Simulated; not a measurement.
## zigzag BAs nanoribbon (N = 2, H/H2 edges): bands by functional and under strain

Aim: is the zigzag BAs nanoribbon (N = 2, H/H2 edges) a metal or a semiconductor?

Program: an electronic-structure code. Level of theory: DFT PBE, plane waves, PAW; relaxation of a wire's period, in the first sound run; inputs show where later runs differ. Results are calculated unless marked as measured.

## 1. Starting point

The cell holds 7 atoms: 3 H, 2 B and 2 As. Cell: a = 12.988 Å, b = 9.448 Å, c = 3.395 Å, α = 90.0°, β = 90.0°, γ = 90.0°. Vacuum lies along a and b. The structure's axis is c.

Coordinates:

```cif
data_structure
_symmetry_space_group_name_H-M 'P 1'
_symmetry_Int_Tables_number 1
_cell_length_a 12.9880
_cell_length_b 9.4480
_cell_length_c 3.3948
_cell_angle_alpha 90.000
_cell_angle_beta 90.000
_cell_angle_gamma 90.000
_cell_volume 416.58
loop_
_atom_site_label
_atom_site_type_symbol
_atom_site_fract_x
_atom_site_fract_y
_atom_site_fract_z
_atom_site_occupancy
H1 H 0.26948 0.50000 0.00000 1
B2 B 0.35802 0.50000 0.00000 1
As3 As 0.65984 0.50000 0.00000 1
H4 H 0.73052 0.62955 0.00000 1
H5 H 0.73052 0.37045 0.00000 1
As6 As 0.43348 0.50000 0.50000 1
B7 B 0.58439 0.50000 0.50000 1
```

## 2. Relaxing the period

Band widths follow the bond lengths, so the wire is relaxed first. The atoms and the third cell vector are free; the box across stays fixed as vacuum. Moments are seeded so that a magnetic state can form if it lies lower. A Fermi-Dirac smearing is set since the result may be a metal. The pressure printed is a third of the stress's trace over the whole box, vacuum included; only the stress along the axis is relaxed.

Contents of input.yaml:

```yaml
crystal:
  lattice:
    - [12.988, 0.0, 0.0]
    - [0.0, 9.448, 0.0]
    - [0.0, 0.0, 3.3948195828]
  atoms:
    - { symbol: H, position: [0.26947952, 0.5, 0.0] }
    - { symbol: B, position: [0.35802279, 0.5, 0.0], spin: 0.5 }
    - { symbol: As, position: [0.659839852, 0.5, 0.0], spin: -0.5 }
    - { symbol: H, position: [0.73052048, 0.629551228, 0.0] }
    - { symbol: H, position: [0.73052048, 0.370448772, 0.0] }
    - { symbol: As, position: [0.433477056, 0.5, 0.5] }
    - { symbol: B, position: [0.584385587, 0.5, 0.5] }
magnetization:
  spin_polarized: true
kpoints:
  mp_grid: { grid: [1, 1, 24] }
scf:
  occupations: { method: fermi_dirac, width: 0.05 }
hamiltonian:
  xc: pbe
relax:
  cell: { fix: [a, b, alpha, beta, gamma] }
  max_steps: 60
```

Run with:

```
dft run input.yaml --threads 8 --pin off --max-ram 16384MiB --backend cpu --events-out ev --progress --plain --runs-dir out
```

Numbers of over 12 decimals in the logs are rounded to 6 here.

Output:

```text
Engine: dft, x86_64-unknown-linux-gnu
Pseudopotentials: kind: paw
Pseudopotential: H, paw, valence charge 1, recommended cutoff 420 eV (normal), H.paw
Pseudopotential: B, paw, valence charge 3, recommended cutoff 420 eV (normal), B.paw
Pseudopotential: As, paw, valence charge 15, recommended cutoff 420 eV (normal), As.paw
Functional definition: PBE
  parameter kappa = 0.804
  parameter beta = 0.066725
  exchange = pbe_x(kappa = kappa, mu = beta*pi^2/3)
  correlation = pbe_c(beta = beta)
Crystal: 7 atoms, lattice volume = 416.580 Å³
Basis set: ecut = 420 eV, 8179 PW (Γ), exchange–correlation on 180×128×48 points (8 copies of the dense FFT grid, shifted against one another)
Bands: 27, of which v1, the nominal top of the filled ones, is band 20 counted from 1 (19 counted from 0)
Symmetry: 4 space group operations
Space group: Pmm2 (ITA 25), of the structure as read, at distance tolerance 7.5e-5 Å
Magnetic group: BNS 25.57 (UNI 155), of the structure as read, at distance tolerance 7.5e-5 Å
k-points: 13 of 24
Non-local potential: H, projectors of the file, l = 0: 2, l = 1: 1
Non-local potential: B, projectors of the file, l = 0: 2, l = 1: 2, l = 2: 1
Non-local potential: As, projectors of the file, l = 0: 2, l = 1: 2, l = 2: 3, l = 3: 1
PAW form: soft (Blöchl's): semilocal exchange-correlation on the pseudo side does not see the compensation charge
PAW one-centre angular grid: H, 110 points (default); XC on 64 Gauss nodes
PAW one-centre angular grid: B, 110 points (default); XC on 64 Gauss nodes
PAW one-centre angular grid: As, 590 points (default); XC on 64 Gauss nodes
Initial density: superposition of atomic densities (neutral atoms: chi_scale 0, normalization atom)
Starting moments: Σ|m| = 1 μB on 2 of 7 sites
Starting magnetic order: compensated ferrimagnet; no operation exchanges its spin sublattices
Initial wavefunctions: pseudopotential atomic-orbital guess
Functional: x = pbe(κ = 0.804, μ = 0.219515), c = pbe(β = 0.066725)
SCF iter   1: F=—  HF=-10071.540545 eV  |F-HF|=—  |Δ(HF+E_count)|=         —  Δρ=2.15e-2 (↑2.08e-2 ↓2.15e-2)  dr2=7.94e0  dr2_m=3.40e-1  M=0.495 μB ∫|m|=0.576 μB  β_m=0.30  ethr=3.10e-3  ⟨swp⟩=7.6  Hψ=3683  notcnv=0
preconditioner: auto → LDOS  [metal: Δε(μ)=0.034 eV  Ē_g=10.504 eV  σ=0.050 eV  W_gap=0.16  n_scr=30 (ndim 8)  ℏωp=7.7 eV  f_vac=0.669  D(μ)=5.31/eV (n_scr^D=22)]
spin=Collinear: LDOS preconditioning applied to the charge; magnetization (m = ρ↑ − ρ↓) channel mixes plain (no charge-response kernel on spin).
SCF iter   2: F=—  HF=-10070.243518 eV  |F-HF|=—  |Δ(HF+E_count)|=    1.30e0  Δρ=1.43e-2 (↑1.41e-2 ↓1.43e-2)  dr2=3.83e0  dr2_m=1.74e-1  M=0.498 μB ∫|m|=0.584 μB  β_m=0.30  ethr=3.10e-3  ⟨swp⟩=2.8  Hψ=1225  notcnv=0  defer=63
SCF iter   3: F=—  HF=-10068.930069 eV  |F-HF|=—  |Δ(HF+E_count)|=    1.31e0  Δρ=6.59e-3 (↑6.59e-3 ↓6.22e-3)  dr2=3.45e-1  dr2_m=8.72e-2  M=0.300 μB ∫|m|=0.403 μB  β_m=0.30  ethr=3.10e-3  ⟨swp⟩=4.3  Hψ=1416  notcnv=0  defer=59
SCF iter   4: F=—  HF=-10068.986814 eV  |F-HF|=—  |Δ(HF+E_count)|=   5.67e-2  Δρ=4.38e-3 (↑4.38e-3 ↓4.21e-3)  dr2=1.12e-1  dr2_m=4.39e-2  M=0.292 μB ∫|m|=0.389 μB  β_m=0.30  ethr=8.84e-4  ⟨swp⟩=3.8  Hψ=1112  notcnv=0  defer=44
SCF iter   5: F=—  HF=-10069.024425 eV  |F-HF|=—  |Δ(HF+E_count)|=   3.76e-2  Δρ=2.84e-3 (↑2.84e-3 ↓2.82e-3)  dr2=3.82e-2  dr2_m=2.22e-2  M=0.280 μB ∫|m|=0.372 μB  β_m=0.30  ethr=2.87e-4  ⟨swp⟩=3.8  Hψ=977  notcnv=0  defer=44
SCF iter   6: F=—  HF=-10069.028664 eV  |F-HF|=—  |Δ(HF+E_count)|=   4.24e-3  Δρ=1.88e-3 (↑1.88e-3 ↓1.80e-3)  dr2=6.72e-3  dr2_m=1.14e-2  M=0.273 μB ∫|m|=0.361 μB  β_m=0.30  ethr=9.80e-5  ⟨swp⟩=2.1  Hψ=1054  notcnv=0  defer=45
Mixer restart at iter 6: flushing history
spin-set hold released at iteration 6 (site moments contracting): the magnetisation degrees of freedom join the quasi-Newton model from the next iteration; the mixer history was flushed
SCF iter   7: F=—  HF=-10069.031544 eV  |F-HF|=—  |Δ(HF+E_count)|=   2.88e-3  Δρ=1.37e-3 (↑1.37e-3 ↓1.31e-3)  dr2=4.54e-3  dr2_m=5.86e-3  M=0.277 μB ∫|m|=0.361 μB  β_m=0.65  ethr=1.72e-5  ⟨swp⟩=1.7  Hψ=777  notcnv=0  defer=45
SCF iter   8: F=—  HF=-10069.035816 eV  |F-HF|=—  |Δ(HF+E_count)|=   4.27e-3  Δρ=3.13e-4 (↑3.13e-4 ↓1.82e-4)  dr2=9.60e-4  dr2_m=1.04e-4  M=0.295 μB ∫|m|=0.370 μB  β_m=0.62  ethr=1.16e-5  ⟨swp⟩=2.0  Hψ=1043  notcnv=0  defer=45
SCF iter   9: F=—  HF=-10069.035920 eV  |F-HF|=—  |Δ(HF+E_count)|=   1.04e-4  Δρ=2.27e-4 (↑2.27e-4 ↓1.13e-4)  dr2=3.88e-4  dr2_m=6.08e-5  M=0.304 μB ∫|m|=0.379 μB  β_m=0.81  ethr=2.46e-6  ⟨swp⟩=2.0  Hψ=1071  notcnv=0  defer=45
SCF iter  10: F=—  HF=-10069.036211 eV  |F-HF|=—  |Δ(HF+E_count)|=   2.91e-4  Δρ=1.06e-4 (↑1.06e-4 ↓8.00e-5)  dr2=3.34e-5  dr2_m=3.09e-5  M=0.331 μB ∫|m|=0.409 μB  β_m=0.91  ethr=9.96e-7  ⟨swp⟩=2.2  Hψ=1007  notcnv=0  defer=45
SCF iter  11: F=—  HF=-10069.036392 eV  |F-HF|=—  |Δ(HF+E_count)|=   1.80e-4  Δρ=9.37e-5 (↑9.37e-5 ↓8.58e-5)  dr2=3.68e-5  dr2_m=2.86e-5  M=0.349 μB ∫|m|=0.432 μB  β_m=0.95  ethr=8.56e-8  ⟨swp⟩=2.7  Hψ=1312  notcnv=0  defer=45
SCF iter  12: F=—  HF=-10069.036487 eV  |F-HF|=—  |Δ(HF+E_count)|=   9.57e-5  Δρ=8.97e-5 (↑8.97e-5 ↓8.56e-5)  dr2=4.11e-5  dr2_m=2.74e-5  M=0.360 μB ∫|m|=0.446 μB  β_m=0.98  ethr=8.56e-8  ⟨swp⟩=2.8  Hψ=1311  notcnv=0  defer=45
SCF iter  13: F=—  HF=-10069.036579 eV  |F-HF|=—  |Δ(HF+E_count)|=   9.16e-5  Δρ=8.82e-5 (↑8.82e-5 ↓8.52e-5)  dr2=4.71e-5  dr2_m=2.63e-5  M=0.371 μB ∫|m|=0.460 μB  β_m=0.99  ethr=8.56e-8  ⟨swp⟩=2.0  Hψ=906  notcnv=0  defer=45
SCF iter  14: F=—  HF=-10069.036669 eV  |F-HF|=—  |Δ(HF+E_count)|=   9.01e-5  Δρ=8.76e-5 (↑8.76e-5 ↓7.92e-5)  dr2=4.18e-5  dr2_m=2.46e-5  M=0.382 μB ∫|m|=0.474 μB  β_m=0.47  ethr=8.56e-8  ⟨swp⟩=2.9  Hψ=1300  notcnv=0  defer=45
SCF iter  15: F=—  HF=-10069.036790 eV  |F-HF|=—  |Δ(HF+E_count)|=   1.21e-4  Δρ=8.49e-5 (↑8.49e-5 ↓6.91e-5)  dr2=1.72e-5  dr2_m=2.16e-5  M=0.398 μB ∫|m|=0.493 μB  β_m=0.08  ethr=8.56e-8  ⟨swp⟩=3.3  Hψ=1186  notcnv=0  defer=45
SCF iter  16: F=—  HF=-10069.036970 eV  |F-HF|=—  |Δ(HF+E_count)|=   1.80e-4  Δρ=7.28e-5 (↑7.28e-5 ↓5.71e-5)  dr2=9.35e-6  dr2_m=1.55e-5  M=0.424 μB ∫|m|=0.526 μB  β_m=0.11  ethr=4.41e-8  ⟨swp⟩=3.0  Hψ=1148  notcnv=0  defer=45
SCF iter  17: F=—  HF=-10069.037141 eV  |F-HF|=—  |Δ(HF+E_count)|=   1.71e-4  Δρ=5.72e-5 (↑5.72e-5 ↓4.39e-5)  dr2=8.31e-6  dr2_m=9.16e-6  M=0.459 μB ∫|m|=0.570 μB  β_m=0.81  ethr=2.40e-8  ⟨swp⟩=3.7  Hψ=1388  notcnv=0  defer=45
[...]
SCF iter   8: F=-10069.206367 eV  HF=-10069.206367 eV  |F-HF|=5.98e-9  |Δ(HF+E_count)|=   2.31e-8  Δρ=4.40e-7 (↑4.03e-7 ↓4.40e-7)  dr2=9.50e-9  dr2_m=9.46e-11  M=0.000 μB ∫|m|=0.000 μB  ethr=1.11e-10  ⟨swp⟩=1.5  Hψ=1989  notcnv=0
the starting moments were not kept: the SCF closed with an absolute magnetisation of 1.1e-4 μB, where they sum to 1 μB in size (2 sites). That is at most 0.1 of that sum. Measured as dr2_m measures the in/out step, that magnetisation stands 1.6e-9 eV from none, at or under the dr2_threshold of 7.0e-7 eV: it is no larger than a step whose dr2_m would equal this threshold.
SCF 3 converged in 8 iterations: F = -10069.206367 eV  dr2 = 9.50e-9
relax step   3: F+E_penalty+E_count = -10069.20636749 eV  Δ(F+E_penalty+E_count) = -1.389e-2 eV  max|allowed force component| = 1.211e-1 eV/Å  Δτ_max = 0.0354 Å  P = -0.008 GPa  Ω = 413.427 Å³  energy of the carried Pulay correction = +5.627e-4 eV  fix = [a, b, alpha, beta, gamma]  reactions: a -0.042, b +0.005 GPa  (8 SCF iters, dr2 threshold 7.00e-7 eV, accepted)
[...]
relax step   4: F+E_penalty+E_count = -10069.20687596 eV  Δ(F+E_penalty+E_count) = -5.085e-4 eV  max|allowed force component| = 2.028e-2 eV/Å  Δτ_max = 0.0041 Å  P = +0.003 GPa  Ω = 413.512 Å³  energy of the carried Pulay correction = +5.476e-4 eV  fix = [a, b, alpha, beta, gamma]  reactions: a -0.011, b +0.014 GPa  (6 SCF iters, dr2 threshold 7.00e-7 eV, accepted)
[...]
relax step   5: F+E_penalty+E_count = -10069.20680876 eV  Δ(F+E_penalty+E_count) = +6.720e-5 eV  max|allowed force component| = 5.588e-2 eV/Å  Δτ_max = 0.0018 Å  P = -0.005 GPa  Ω = 413.493 Å³  energy of the carried Pulay correction = +5.509e-4 eV  fix = [a, b, alpha, beta, gamma]  (7 SCF iters, dr2 threshold 2.57e-8 eV, rejected (line search))
[...]
relax step   6: F+E_penalty+E_count = -10069.20688104 eV  Δ(F+E_penalty+E_count) = -5.076e-6 eV  max|allowed force component| = 1.128e-4 eV/Å  Δτ_max = 0.0005 Å  P = +0.001 GPa  Ω = 413.534 Å³  energy of the carried Pulay correction = +5.436e-4 eV  fix = [a, b, alpha, beta, gamma]  reactions: a -0.009, b +0.014 GPa  (8 SCF iters, accepted)
Initial wavefunctions: pseudopotential atomic-orbital guess (no wavefunctions were taken with the density)
iter 1 solved again at ethr=1.76e-7 eV; its pass at ethr=3.10e-3 eV (dr2=6.86e-5 eV) is discarded
SCF iter   1: F=—  HF=-10069.206339 eV  |F-HF|=—  |Δ(HF+E_count)|=         —  Δρ=5.09e-6 (↑5.09e-6 ↓5.09e-6)  dr2=4.42e-8  dr2_m=3.86e-13  M=0.000 μB ∫|m|=0.000 μB  β_m=0.30  ethr=1.76e-7  ⟨swp⟩=3.2  Hψ=5728  notcnv=0
spin=Collinear: LDOS preconditioning applied to the charge; magnetization (m = ρ↑ − ρ↓) channel mixes plain (no charge-response kernel on spin).
SCF iter   2: F=—  HF=-10069.206362 eV  |F-HF|=—  |Δ(HF+E_count)|=   2.32e-5  Δρ=3.60e-6 (↑3.60e-6 ↓3.60e-6)  dr2=2.21e-8  dr2_m=2.43e-13  M=0.000 μB ∫|m|=0.000 μB  β_m=0.60  ethr=1.13e-10  ⟨swp⟩=2.9  Hψ=1320  notcnv=0
SCF iter   3: F=—  HF=-10069.206363 eV  |F-HF|=—  |Δ(HF+E_count)|=   1.61e-7  Δρ=4.98e-7 (↑4.98e-7 ↓4.98e-7)  dr2=1.34e-9  dr2_m=5.96e-14  M=0.000 μB ∫|m|=0.000 μB  β_m=0.56  ethr=5.66e-11  ⟨swp⟩=2.0  Hψ=1212  notcnv=0
SCF iter   4: F=—  HF=-10069.206363 eV  |F-HF|=—  |Δ(HF+E_count)|=   1.86e-9  Δρ=2.17e-7 (↑2.17e-7 ↓2.16e-7)  dr2=2.69e-10  dr2_m=4.47e-14  M=0.000 μB ∫|m|=0.000 μB  β_m=0.68  ethr=3.45e-12  ⟨swp⟩=2.0  Hψ=1198  notcnv=0
SCF iter   5: F=-10069.206363 eV  HF=-10069.206363 eV  |F-HF|=1.82e-12  |Δ(HF+E_count)|=  4.73e-10  Δρ=4.26e-8 (↑4.13e-8 ↓4.26e-8)  dr2=2.52e-11  dr2_m=3.18e-14  M=0.000 μB ∫|m|=0.000 μB  ethr=1.00e-12  ⟨swp⟩=5.0  Hψ=2164  notcnv=0
the starting moments were not kept: the SCF closed with an absolute magnetisation of 3.2e-6 μB, where they sum to 1 μB in size (2 sites). That is at most 0.1 of that sum. Measured as dr2_m measures the in/out step, that magnetisation stands 1.2e-12 eV from none, at or under the dr2_threshold of 7.0e-11 eV: it is no larger than a step whose dr2_m would equal this threshold.
SCF 7 converged in 5 iterations: F = -10069.206363 eV  dr2 = 2.52e-11
relax step   7: F+E_penalty+E_count = -10069.20636261 eV  Δ(F+E_penalty+E_count) = +5.184e-4 eV  max|allowed force component| = 1.755e-4 eV/Å  Δτ_max = 0.0000 Å  P = -0.000 GPa  Ω = 413.534 Å³  fix = [a, b, alpha, beta, gamma]  reactions: a -0.012, b +0.013 GPa  stress off target by 1.94e-3 GPa on what of the cell is left free  SCF on the basis re-selected at this cell (its energy is not comparable with the rows above)  (5 SCF iters)
basis re-selected at this cell: Δ(F+E_penalty+E_count) = +5.184e-4 eV, ΔP = -0.002 GPa vs the last step (what re-selecting the basis moved, of the pressure what is left beyond the Pulay correction that the steps carried, after the strain that the cell walked since its last selection, with what the two solves' SCF thresholds leave and, on support functions, any second-order correction that the steps lacked; it is no m [...]
SCF converged after 5 iterations
Magnetization: 0.0000 μB (19.5000 up, 19.5000 down)
Absolute magnetization: 0.0000 μB (∫|ρ↑−ρ↓|, with the PAW one-centre terms)
Spin contamination: 0.0000 ħ² per cell (⟨S²⟩ above its minimum at these occupations)
Per-site moments (μB) at R_I (Å): [(-1.4233808428118674e-8, 0.492202), (8.385262441640332e-8, 0.492202), (-1.0272084925246019e-8, 0.636891), (1.1202225178054731e-7, 0.636891), (1.1202225180303095e-7, 0.636891), (-9.549481615291162e-8, 0.796244), (6.889745940495247e-7, 0.796244)]
Free energy (F): -10069.206363 eV
Harris-Foulkes:  -10069.206363 eV  (|F-HF|=1.82e-12)
Internal energy: -10069.193801 eV  (E = F + TS)
E sigma→0 (E₀):  -10069.200082 eV
Entropy (-TS):   -0.012562 eV (-1.795 meV/atom)
Fermi energy:    -1.748509 eV
--- Per-component energies (eV) ---
  E_band       = -922.548892
  E_kinetic    = 338.786343
  E_local      = -11591.519813  (includes V_loc(G=0)·N_el)
  E_nonlocal   = -1309.617699
  E_hartree    = 5726.269196
  E_xc         = -245.250264
  E_vxc        = -263.709116  (∫ρ·V_xc dr)
  E_paw        = -3832.791991  (= ΣΔE_a)
  E_vpaw       = 450.976643  (= ΣTr[D̂ρ^β])
  E_aug_tail   = -0.003654  (compensation charges beyond the density's cutoff)
  E_ewald      = 844.934080
  E_smearing   = -0.012562  (= −TS)
  E_closure    = -0.000000  (closes the sum)
  Σ components = -10069.206363   (vs F -10069.206363, Δ=0.00e0)
--- Forces (eV/Å), atoms counted from 1 ---
  atom   1  H     -0.00017550    -0.00000000     0.00000000
  atom   2  B      0.00014352    -0.00000000     0.00000000
  atom   3  As     0.00002182     0.00000000     0.00000000
  atom   4  H      0.00004951    -0.00003721     0.00000000
  atom   5  H      0.00004951     0.00003721    -0.00000000
  atom   6  As    -0.00009599     0.00000000     0.00000000
  atom   7  B      0.00000686    -0.00000000     0.00000000
  max |Σ_I F_I| component: 2.64e-7 eV/Å
--- Stress (GPa, compression-positive) ---
       -0.011523      -0.000000       0.000000
       -0.000000       0.013292       0.000000
        0.000000       0.000000      -0.001942
  P = ⅓ Tr σ = -0.0001 GPa (-0.001 kbar)
--- Relaxed structure (6 steps of the walk, 5 accepted, 1 SCFs on fresh bases) ---
  F+E_penalty+E_count = -10069.20636261 eV   max|allowed force component| = 1.755e-4 eV/Å   (the final SCF, on the basis selected at the relaxed cell)
  cell:  # Å, volume = 413.5338 Å³
    - [12.988, 0, 0]
    - [0, 9.448, 0]
    - [0, 0, 3.369992]
  atoms:
    - { symbol: H, position: [0.262411, 0.500000, 0] }
    - { symbol: B, position: [0.354281, 0.500000, 0] }
    - { symbol: As, position: [0.659325, 0.500000, 0] }
    - { symbol: H, position: [0.740538, 0.619338, -1.5778301415900462e-18] }
    - { symbol: H, position: [0.740538, 0.380662, 1.577830141590046e-18] }
    - { symbol: As, position: [0.430266, 0.500000, 0.500000] }
    - { symbol: B, position: [0.578887, 0.500000, 0.500000] }
```

Elapsed: 18 s, on 8 threads of Intel Xeon 6975P-C (Granite Rapids), shared host; peak memory 1.1 GiB.

Relaxation path:

```csv
step,energy less that of the first step (eV),largest force component (eV/Å),pressure (GPa),volume (Å³)
1,0.0000,1.2761,0.26,416.58
2,-0.1553,0.4538,-0.01,414.95
3,-0.1691,0.1211,-0.01,413.43
4,-0.1697,0.0203,0.00,413.51
5,-0.1696,0.0559,0.00,413.49
6,-0.1697,0.0001,0.00,413.53
7*,-0.1691,0.0002,0.00,413.53
```

Relaxation steps marked * repeat the geometry before them on a plane-wave basis chosen anew for their cell, so energy and pressure can jump there. Relaxation step 5 was tried and not accepted.

The run keeps the 4 symmetry operations that it works with, so distortions that break them were not tested.

```csv
cell as run,before,after,change
c (Å),3.395,3.370,-0.7 %
```

The atoms that moved most (Å, along periodic axes as changes of fractional coordinates times the final cell, across vacuum about the mean position):

```csv
atom,dx,dy,dz,length
H4,0.130,-0.096,0.000,0.162
H5,0.130,0.096,0.000,0.162
H1,-0.092,0.000,0.000,0.092
B7,-0.071,0.000,0.000,0.071
B2,-0.049,0.000,0.000,0.049
As6,-0.042,0.000,0.000,0.042
As3,-0.007,0.000,0.000,0.007
```

Numbers from this step:

```
energy at zero smearing    : -10069.2001 eV
cell length along the wire : 3.370 Å
```

The cell's length comes to 3.370 Å with no moment.

[end of part 1 of 4]

[Logs are printed without paths, hosts, clocks, repeated set-up lines and the standing remarks that a program may print on its own settings, such as how far it seeks lower states.]

[Hosts, paths, dates, database ids (printed as entryN), source tags and the programs' standing remarks are cut or masked in the printed files.]
